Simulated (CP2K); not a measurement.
# Inner-shell spectrum of sulfolane

Wanted: line positions and strengths at the C K edge of sulfolane.

Calculated with CP2K 2026.2; linear-response TDDFT with core-valence separation, all-electron GAPW.

**1. The starting structure**

Bond lengths: O1–S2 1.448 Å, S2–O3 1.448 Å, S2–C4 1.787 Å, C4–C5 1.524 Å, C5–C6 1.527 Å, S2–C7 1.787 Å, C6–C7 1.524 Å, C4–H8 1.094 Å, C4–H9 1.092 Å, C5–H10 1.094 Å, C5–H11 1.097 Å, C6–H12 1.094 Å, C6–H13 1.097 Å, C7–H14 1.092 Å. Angles: O1–S2–O3 122.3°, O1–S2–C4 108.8°, O1–S2–C7 108.6°, O3–S2–C4 108.6°, O3–S2–C7 108.8°, C4–S2–C7 96.5°, S2–C4–C5 105.2°, S2–C4–H8 107.8°, S2–C4–H9 109.9°, C5–C4–H8 111.0°, C5–C4–H9 112.6°, H8–C4–H9 110.1°, C4–C5–C6 106.1°, C4–C5–H10 111.4°.

**2. Relaxing the start structure**

The start structure is a rough guess, built from the bonding pattern.

Contents of run.inp:

```
&GLOBAL
  PROJECT mol
  RUN_TYPE GEO_OPT
  PRINT_LEVEL LOW
  PREFERRED_DIAG_LIBRARY SCALAPACK
&END GLOBAL
&MOTION
  &GEO_OPT
    OPTIMIZER BFGS
    MAX_ITER 60
    MAX_FORCE 6.0E-4
    MAX_DR 6.0E-3
    RMS_DR 3.0E-3
  &END GEO_OPT
&END MOTION
&FORCE_EVAL
  &DFT
    BASIS_SET_FILE_NAME BASIS_MOLOPT_UZH
    POTENTIAL_FILE_NAME POTENTIAL_UZH
    CHARGE 0
    &MGRID
      CUTOFF 320
      REL_CUTOFF 40
    &END MGRID
    &SCF
      EPS_SCF 1.0E-6
      MAX_SCF 60
    &END SCF
    &XC
      &XC_FUNCTIONAL PBE
      &END XC_FUNCTIONAL
    &END XC
  &END DFT
  &SUBSYS
    &CELL
      ABC 12 12 12
      PERIODIC XYZ
    &END CELL
    &TOPOLOGY
      &CENTER_COORDINATES
      &END CENTER_COORDINATES
    &END TOPOLOGY
    &COORD
      O     2.141600    1.223000   -0.514500
      S     1.166600    0.782100    0.461200
      O     1.293700    1.080000    1.872700
      C    -0.460400    1.280600   -0.083300
      C    -1.059500    0.043100   -0.741800
      C    -0.589400   -1.148500    0.089900
      C     0.915300   -0.975700    0.263100
      H    -1.034800    1.571200    0.801100
      H    -0.379200    2.124200   -0.771700
      H    -2.150800    0.103700   -0.787900
      H    -0.683900   -0.053000   -1.767700
      H    -0.829500   -2.101700   -0.390400
      H    -1.082600   -1.131300    1.069300
      H     1.300600   -1.506500    1.135900
      H     1.452400   -1.291300   -0.636100
    &END COORD
    &KIND O
      BASIS_SET TZV2P-MOLOPT-PBE-GTH-q6
      POTENTIAL GTH-PBE-q6
    &END KIND
    &KIND S
      BASIS_SET TZV2P-MOLOPT-PBE-GTH-q6
      POTENTIAL GTH-PBE-q6
    &END KIND
    &KIND C
      BASIS_SET TZV2P-MOLOPT-PBE-GTH-q4
      POTENTIAL GTH-PBE-q4
    &END KIND
    &KIND H
      BASIS_SET TZV2P-MOLOPT-PBE-GTH-q1
      POTENTIAL GTH-PBE-q1
    &END KIND
  &END SUBSYS
&END FORCE_EVAL
```

On the command line:

```
> OMP_NUM_THREADS=4 cp2k.psmp -i run.inp -o run.out
```

Numbers of over 12 decimals in the logs are rounded to 6 here.

The log of the run:

```text
 [... set-up and first SCF ...]
    14 DIIS/Diag.  0.11E-05    0.8     0.00000067       -69.7678078246 -3.85E-12
  *** SCF run converged in    14 steps ***
  Electronic density on regular grids:        -41.9999999780        0.0000000220
  Core density on regular grids:               41.9999999973       -0.0000000027
  Total charge density on r-space grids:        0.0000000193
  Total charge density g-space grids:           0.0000000193
  Overlap energy of the core charge distribution:               2.814e-06
[...]
Total charge density on r-space grids:        0.0000000669
  Total charge density g-space grids:           0.0000000669
  Overlap energy of the core charge distribution:               2.49514e-06
  Self energy of the core charge distribution:               -171.833562
  Core Hamiltonian energy:                                     50.084618
  Hartree energy:                                              71.244051
  Exchange-correlation energy:                                -19.265620
  Total energy:                                               -69.770512
 ENERGY| Total FORCE_EVAL ( QS ) energy [hartree]            -69.770512
```

Wall time 2.4 min (4 threads of Arm Neoverse V1, shared host); peak memory 1.1 GiB; 6.2 min of CPU time.

The optimisation converged. Bond lengths (Å): O1–S2 1.460, S2–O3 1.460, S2–C4 1.831, S2–C7 1.828, C4–C5 1.531, C5–C6 1.543, C6–C7 1.531, C–H 1.095 to 1.100.

**3. C K edge, PBEh(45%), aug-cc-pVDZ**

One atom of each bonding pattern is excited: C4 (bonded to C, S and 2 H), counted 2 times and C5 (bonded to 2 C and 2 H), counted 2 times.

Contents of run.inp:

```
&GLOBAL
  PROJECT mol
  RUN_TYPE ENERGY
  PRINT_LEVEL LOW
  PREFERRED_DIAG_LIBRARY SCALAPACK
&END GLOBAL
&FORCE_EVAL
  &DFT
    BASIS_SET_FILE_NAME EMSL_BASIS_SETS
    POTENTIAL_FILE_NAME POTENTIAL
    AUTO_BASIS RI_XAS MEDIUM
    CHARGE 0
    &MGRID
      CUTOFF 300
      REL_CUTOFF 50
      NGRIDS 5
    &END MGRID
    &QS
      METHOD GAPW
    &END QS
    &POISSON
      PERIODIC NONE
      PSOLVER WAVELET
    &END POISSON
    &SCF
      SCF_GUESS ATOMIC
      EPS_SCF 1.0E-07
      MAX_SCF 60
    &END SCF
    &XC
      &XC_FUNCTIONAL
        &HYB_GGA_XC_PBEH
          _BETA 0.45
        &END HYB_GGA_XC_PBEH
      &END XC_FUNCTIONAL
      &HF
        FRACTION 0.45
        &MEMORY
          MAX_MEMORY 6000
        &END MEMORY
      &END HF
    &END XC
    &XAS_TDP
      &DONOR_STATES
        DEFINE_EXCITED BY_INDEX
        ATOM_LIST 4 5
        STATE_TYPES 1s 1s
        N_SEARCH 11
        LOCALIZE
      &END DONOR_STATES
      TAMM_DANCOFF T
      N_EXCITED 30
      GRID C 150 200
      &KERNEL
        RI_REGION 3
        &XC_FUNCTIONAL
          &HYB_GGA_XC_PBEH
            _BETA 0.45
          &END HYB_GGA_XC_PBEH
        &END XC_FUNCTIONAL
        &EXACT_EXCHANGE
          FRACTION 0.45
        &END EXACT_EXCHANGE
      &END KERNEL
    &END XAS_TDP
    &LOCALIZE
    &END LOCALIZE
  &END DFT
  &SUBSYS
    &CELL
      ABC 13 13 13
      PERIODIC NONE
    &END CELL
    &TOPOLOGY
      &CENTER_COORDINATES
      &END CENTER_COORDINATES
    &END TOPOLOGY
    &COORD
      O     2.191699    1.223979   -0.501238
      S     1.182552    0.796742    0.462967
      O     1.311422    1.134954    1.876906
      C    -0.481888    1.290589   -0.118267
      C    -1.077908    0.032439   -0.754560
      C    -0.602459   -1.164607    0.095090
      C     0.907837   -1.001873    0.284168
      H    -1.033624    1.606537    0.776044
      H    -0.353967    2.137009   -0.800770
      H    -2.173436    0.090390   -0.795420
      H    -0.715410   -0.074633   -1.787346
      H    -0.839196   -2.123029   -0.385406
      H    -1.106906   -1.153500    1.072269
      H     1.315764   -1.484746    1.178186
      H     1.475521   -1.310251   -0.602623
    &END COORD
    &KIND O
      BASIS_SET aug-cc-pVDZ
      POTENTIAL ALL
    &END KIND
    &KIND S
      BASIS_SET aug-cc-pVDZ
      POTENTIAL ALL
    &END KIND
    &KIND C
      BASIS_SET aug-cc-pVDZ
      POTENTIAL ALL
    &END KIND
    &KIND H
      BASIS_SET aug-cc-pVDZ
      POTENTIAL ALL
    &END KIND
  &END SUBSYS
&END FORCE_EVAL
```

The log of the run:

```text
[banner, memory and clock lines left out]
 [... set-up lines ...]
 [... banner ...]
 TOTAL NUMBERS AND MAXIMUM NUMBERS
  Total number of            - Atomic kinds:                                   4
                             - Atoms:                                         15
                             - Shell sets:                                    96
                             - Shells:                                       105
                             - Primitive Cartesian functions:                182
                             - Cartesian basis functions:                    251
                             - Spherical basis functions:                    237
  Maximum angular momentum of the orbital basis functions:                     2
 SCF PARAMETERS         Density guess:                                    ATOMIC
                        max_scf:                                              60
                        max_scf_history:                                       0
                        max_diis:                                              4
                        eps_scf:                                        1.00E-07
                        eps_scf_history:                                0.00E+00
                        eps_diis:                                       1.00E-01
                        eps_eigval:                                     1.00E-05
                        level_shift [a.u.]:                             0.000000
                        Mixing method:                           DIRECT_P_MIXING
                        No outer SCF
 Extrapolation method: initial_guess
 Number of electrons:                                                         64
 Number of occupied orbitals:                                                 32
 Number of molecular orbitals:                                                32
 Number of orbital functions:                                                237
 Number of independent orbital functions:                                    237
 SCF WAVEFUNCTION OPTIMIZATION
  Step     Update method      Time    Convergence         Total energy    Change
     1 P_Mix/Diag. 0.40E+00   20.2     1.10369396      -707.8099668624 -7.08E+02
     2 P_Mix/Diag. 0.40E+00    2.9     0.61178069      -706.5911899813  1.22E+00
     3 P_Mix/Diag. 0.40E+00    2.9     0.36368110      -706.0262847130  5.65E-01
     4 P_Mix/Diag. 0.40E+00    2.9     0.21055864      -705.7517407094  2.75E-01
     5 P_Mix/Diag. 0.40E+00    2.9     0.12232371      -705.6108793107  1.41E-01
     6 P_Mix/Diag. 0.40E+00    2.9     0.07157098      -705.5351912553  7.57E-02
     7 DIIS/Diag.  0.22E-02    2.9     0.04228425      -705.4930539417  4.21E-02
     8 DIIS/Diag.  0.20E-03    2.8     0.00060114      -705.4347364161  5.83E-02
     9 DIIS/Diag.  0.56E-04    2.9     0.00011778      -705.4347366658 -2.50E-07
    10 DIIS/Diag.  0.51E-04    2.9     0.00004963      -705.4347366764 -1.05E-08
    11 DIIS/Diag.  0.10E-04    2.9     0.00001253      -705.4347366829 -6.55E-09
    12 DIIS/Diag.  0.43E-05    2.9     0.00000349      -705.4347366833 -3.48E-10
    13 DIIS/Diag.  0.48E-05    2.9     0.00000131      -705.4347366833 -6.48E-12
    14 DIIS/Diag.  0.29E-06    2.9     0.00000025      -705.4347366833 -1.71E-11
    15 DIIS/Diag.  0.29E-06    2.9     0.00000010      -705.4347366833 -1.14E-13
    16 DIIS/Diag.  0.78E-07    2.8     0.00000003      -705.4347366833  1.14E-13
  *** SCF run converged in    16 steps ***
  Electronic density on regular grids:        -45.9045435621       18.0954564379
  Core density on regular grids:               64.0000000000       -0.0000000000
  Hard and soft densities (Lebedev):         -244.1173546329     -226.0218985376
  Total Rho_soft + Rho1_hard - Rho1_soft      -63.9999996574
  Total charge density (r-space):               0.0000003426
  Total Rho_soft + Rho0_soft (g-space):         0.0000004199
  Overlap energy of the core charge distribution:               7.39238e-06
  Self energy of the core charge distribution:               -445.498511
  Core Hamiltonian energy:                                   -266.370893
  Hartree energy:                                             139.876030
  Exchange-correlation energy:                                -13.359317
  Hartree-Fock Exchange energy:                               -29.325187
  GAPW| Exc from hard and soft atomic rho1:                   -24.590529
  GAPW| local Eh = 1 center integrals:                        -66.166338
  Total energy:                                              -705.434737
  !===========================================================================!
  !                              XAS TDP                                      !
  !    Starting TDDFPT driven X-rays absorption spectroscopy calculations     !
  !===========================================================================!
  # Create and initialize the XAS_TDP environment
 LOCALIZE| The spread relative to a set of orbitals is computed
 LOCALIZE| Orbitals to be localized: Those with index between          1 and       11
 LOCALIZE| Spread defined by the Berry phase operator
 LOCALIZE| Optimal unitary transformation generated by Jacobi algorithm
  XAS_TDP| Reference calculation: Restricted Closed-Shell Kohn-Sham
  XAS_TDP| Tamm-Dancoff Approximation (TDA): On
  XAS_TDP| Transition Dipole Representation: VELOCITY
  XAS_TDP| EPS_PGF_XAS: 1.0E-05 (= EPS_PGF_ORB)
  XAS_TDP| EPS_FILTER: 1.0E-10
  XAS_TDP| Radial Grid(s) Info: Kind,  na,  nr
                                   C, 150, 200
  XAS_TDP| RI Region's Radius:  3.00 Ang
  XAS_TDP| XC Kernel Functional(s) used for the kernel:
 [... set-up lines ...]
  XAS_TDP| Exact Exchange Kernel: Yes
  EXACT_EXCHANGE| Scale: 0.450
  EXACT_EXCHANGE| Potential : Coulomb
  EXACT_EXCHANGE| EPS_SCREENING: 1.0E-08
  XAS_TDP| Overlap matrix occupation:  1.00
  # Localizing core orbitals for better identification
    Spread Functional     sum_in -w_i ln(|z_in|^2)    sum_in w_i(1-|z_in|^2)
                          sum_in w_i(1-|z_in|^2)/n
    Initial Spread (Berry) :                 5.8825910522        5.7329804550
                                             0.5211800414
    Localization by iterative Jacobi rotation
    Localization  for spin   1 converged in   2541 iterations
    Spread Functional     sum_in -w_i ln(|z_in|^2)    sum_in w_i(1-|z_in|^2)
                          sum_in w_i(1-|z_in|^2)/n
    Total Spread (Berry) :                   1.3062477553        1.3040371540
                                             0.1185488322
  # Diagonalize localized MOs wrt the KS matrix in the subspace of each excited
    atom for better donor state identification.
  # Assign the relevant subset of the   11  lowest energy MOs to excited atoms
                    Associated    Associated        Distance to   MO spread (Ang^2)
  Spin  MO index    atom index     atom kind    MO center (Ang)   -w_i ln(|z_ij|^2)
     1         4             4             C          2.577E-05           2.756E-02
     1         6             5             C          2.096E-05           2.756E-02
  # Integrating the xc kernel on the atomic grids ...
      Excited atom, natoms in RI_REGION:
                 4                   12
                 5                   12
  # Computing the RI 3-center Coulomb integrals ...
  # Computing the RI 3-center Exchange integrals for batch    1(/   1) of 2 atoms of kind: C
  # Start of calculations for donor state of type 1s for atom   4 of kind C
    The following localized MO(s) have been associated with the donor state(s)
    based on the overlap with the components of a minimal STO basis:
                                             Spin   MO index     overlap(sum)
                                                1          4          0.99145
    The next best overlap for spin 1 is 0.00000 for MO with index    1
    Mulliken population analysis retricted to the associated MO(s) yields:
                                                  Spin  MO index     charge
                                                     1         4      0.991
    Calculations done:
    First singlet XAS excitation energy (eV):                284.338750
  # Start of calculations for donor state of type 1s for atom   5 of kind C
    The following localized MO(s) have been associated with the donor state(s)
    based on the overlap with the components of a minimal STO basis:
                                             Spin   MO index     overlap(sum)
                                                1          6          0.99076
    The next best overlap for spin 1 is 0.00000 for MO with index    1
    Mulliken population analysis retricted to the associated MO(s) yields:
                                                  Spin  MO index     charge
                                                     1         6      0.990
    Calculations done:
    First singlet XAS excitation energy (eV):                284.337411
  !===========================================================================!
  !     End of TDDFPT driven X-rays absorption spectroscopy calculations      !
  !===========================================================================!
 ENERGY| Total FORCE_EVAL ( QS ) energy [hartree]           -705.434737
```

Elapsed: 74 s, on 4 threads; peak memory 3.1 GiB; 3.8 min of CPU time.

237 basis functions. The leading line of an atom is its first one with 35 % of the strongest within 2.5 eV of its lowest line over the strength cut. The first lines with a strength over 0.0015, states within 0.01 eV together:

```tsv
atom	energy (eV)	states	strength, one atom
C4 (bonded to C, S and 2 H), 2 alike	284.34	1	0.0520
	284.81	1	0.0074
	285.12	1	0.0175
	286.35	1	0.0015
	286.50	1	0.0037
	286.70	1	0.0033
	286.80	1	0.0020
C5 (bonded to 2 C and 2 H), 2 alike	284.34	1	0.0096
	284.80	1	0.0194
	285.42	1	0.0101
	285.69	1	0.0022
	285.97	1	0.0174
	286.08	1	0.0056
	286.34	1	0.0036
```

On this uncorrected scale the thresholds (GW2X ionisation energy less its shift, from the run below) lie at C4 287.1 and C5 286.9 eV; lines above them are discretised continuum.

Broadened with Gaussians of full width 0.5 eV, alike atoms added (oscillator strength per eV; rows of zeros left out):

```tsv
E (eV)	sum	C4	C5
283.75	0.005	0.004	0.001
284.00	0.065	0.055	0.010
284.25	0.215	0.179	0.036
284.50	0.211	0.157	0.054
284.75	0.148	0.072	0.076
285.00	0.129	0.077	0.052
285.25	0.094	0.058	0.036
285.50	0.062	0.015	0.047
285.75	0.068	0.004	0.064
286.00	0.102	0.008	0.094
286.25	0.087	0.018	0.069
286.50	0.076	0.030	0.045
286.75	0.063	0.030	0.033
287.00	0.053	0.018	0.035
287.25	0.081	0.026	0.055
287.50	0.117	0.048	0.070
287.75	0.096	0.040	0.056
288.00	0.089	0.043	0.046
288.25	0.099	0.058	0.041
288.50	0.089	0.055	0.033
288.75	0.075	0.046	0.029
289.00	0.071	0.044	0.028
289.25	0.060	0.028	0.032
289.50	0.059	0.027	0.032
289.75	0.082	0.044	0.038
```

**4. GW2X correction, C K edge**

Changed: GW2X switched on. The orbitals of the earlier run with this functional and basis are copied in, so most of the SCF is skipped.

Edit run.inp of step 3 so:

```diff
@@ -25,3 +25,3 @@
     &SCF
-      SCF_GUESS ATOMIC
+      SCF_GUESS RESTART
       EPS_SCF 1.0E-07
@@ -64,2 +64,4 @@
       &END KERNEL
+      &GW2X
+      &END GW2X
     &END XAS_TDP
```

The log of the run:

```text
 [... SCF ...]
 Total energy:                                              -705.434737
 [...]
  # Start of calculations for donor state of type 1s for atom   4 of kind C
    The following localized MO(s) have been associated with the donor state(s)
    based on the overlap with the components of a minimal STO basis:
                                             Spin   MO index     overlap(sum)
                                                1          4          0.99145
    The next best overlap for spin 1 is 0.00000 for MO with index    1
    Mulliken population analysis retricted to the associated MO(s) yields:
                                                  Spin  MO index     charge
                                                     1         4      0.991
    - GW2X correction for donor MO with spin  1 and MO index    4:
                             iteration                convergence (eV)
                                     1                       11.808147
                                     2                        1.669296
                                     3                        0.015359
                                     4                        0.000001
      Final GW2X shift for this donor MO (eV):   5.602888
    Calculations done:
    First singlet XAS excitation energy (eV):                289.941637
    Ionization potentials for XPS (GW2X):                    292.718197
  # Start of calculations for donor state of type 1s for atom   5 of kind C
    The following localized MO(s) have been associated with the donor state(s)
    based on the overlap with the components of a minimal STO basis:
                                             Spin   MO index     overlap(sum)
                                                1          6          0.99076
    The next best overlap for spin 1 is 0.00000 for MO with index    1
    Mulliken population analysis retricted to the associated MO(s) yields:
                                                  Spin  MO index     charge
                                                     1         6      0.990
    - GW2X correction for donor MO with spin  1 and MO index    6:
                             iteration                convergence (eV)
                                     1                       11.685442
                                     2                        1.465431
                                     3                        0.011038
                                     4                        0.000001
      Final GW2X shift for this donor MO (eV):   5.926329
    Calculations done:
    First singlet XAS excitation energy (eV):                290.263740
    Ionization potentials for XPS (GW2X):                    292.779076
  !===========================================================================!
  !     End of TDDFPT driven X-rays absorption spectroscopy calculations      !
  !===========================================================================!
 ENERGY| Total FORCE_EVAL ( QS ) energy [hartree]           -703.326785
```

It took 34 s on 4 threads; peak memory 3.2 GiB.

The closing ENERGY line (-703.327 Ha) differs from the SCF total energy (-705.435 Ha); it is printed after the GW2X step and isn't used here.

Against PBEh(45%) in aug-cc-pVDZ, the leading lines move by +5.60 eV (C4, to 289.94) and +5.92 eV (C5, to 290.26).

```tsv
atom	GW2X shift (eV)	core ionisation energy (eV)	leading line (eV)	term value (eV)
C4	5.60	292.72	289.94	2.78
C5	5.93	292.78	290.26	2.52
```

[end of part 1 of 2]

[Banner, clock and machine lines of the logs are left out without a mark of their own.]

[Logs are printed without paths, hosts, clocks, repeated set-up lines and the standing remarks that a program may print on its own settings, such as how far it seeks lower states.]

[Hosts, paths, dates, database ids (printed as entryN), source tags and the programs' standing remarks are cut or masked in the printed files.]
